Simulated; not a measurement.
Computed results, one entry a study.

```
4-layer 1T-SnSe2 (AA) in a perpendicular field
1.0
     3.83641    0.00000    0.00000
    -1.91821    3.32243    0.00000
     0.00000    0.00000   39.20571
Se Sn
8 4
Direct
  0.66667 0.33333 0.22956
  0.33333 0.66667 0.31098
  0.66667 0.33333 0.38254
  0.33333 0.66667 0.46391
  0.66667 0.33333 0.53609
  0.33333 0.66667 0.61746
  0.66667 0.33333 0.68902
  0.33333 0.66667 0.77044
  0.00000 0.00000 0.27026
  0.00000 0.00000 0.42322
  0.00000 0.00000 0.57678
  0.00000 0.00000 0.72974
# method: plane-wave DFT, PBE-D3(BJ), built-in PAW (set soft_1); PAW set soft_1 (and 1 further level or step)
# program: unnamed code
# settings of one run: cutoff 420 eV, 12×12×1 k-mesh, smearing width 0.02585 eV, 4 layers, stack 4-layer 1T-SnSe2 (AA), PAW set soft 1
# cost: 6 runs, 11 min in all on 4 threads of Intel Xeon Platinum 8488C (Sapphire Rapids), shared host (the runs of this entry)
# notes: The program’s warnings: xc potential rough in thin density. Semilocal functionals give gaps that are too small, and excitons are not included. Spin-orbit coupling is left out, which matters for the bands of elements this heavy.
# gap without field: 0.554 eV
# ionisation energy, upper face: 5.84 eV
# electron affinity, upper face: 5.29 eV
# equivalent conductor thickness, atoms held: 21.9 Å
```

[Logs are printed without paths, hosts, clocks, repeated set-up lines and the standing remarks that a program may print on its own settings, such as how far it seeks lower states.]

[Hosts, paths, dates, database ids (printed as entryN), source tags and the programs' standing remarks are cut or masked in the printed files.]

[Maps of the electrostatic potential energy from the program leave out the sawtooth potential of an applied field or a dipole correction, so their vacuum need not be flat; planar profiles and work functions include it.]
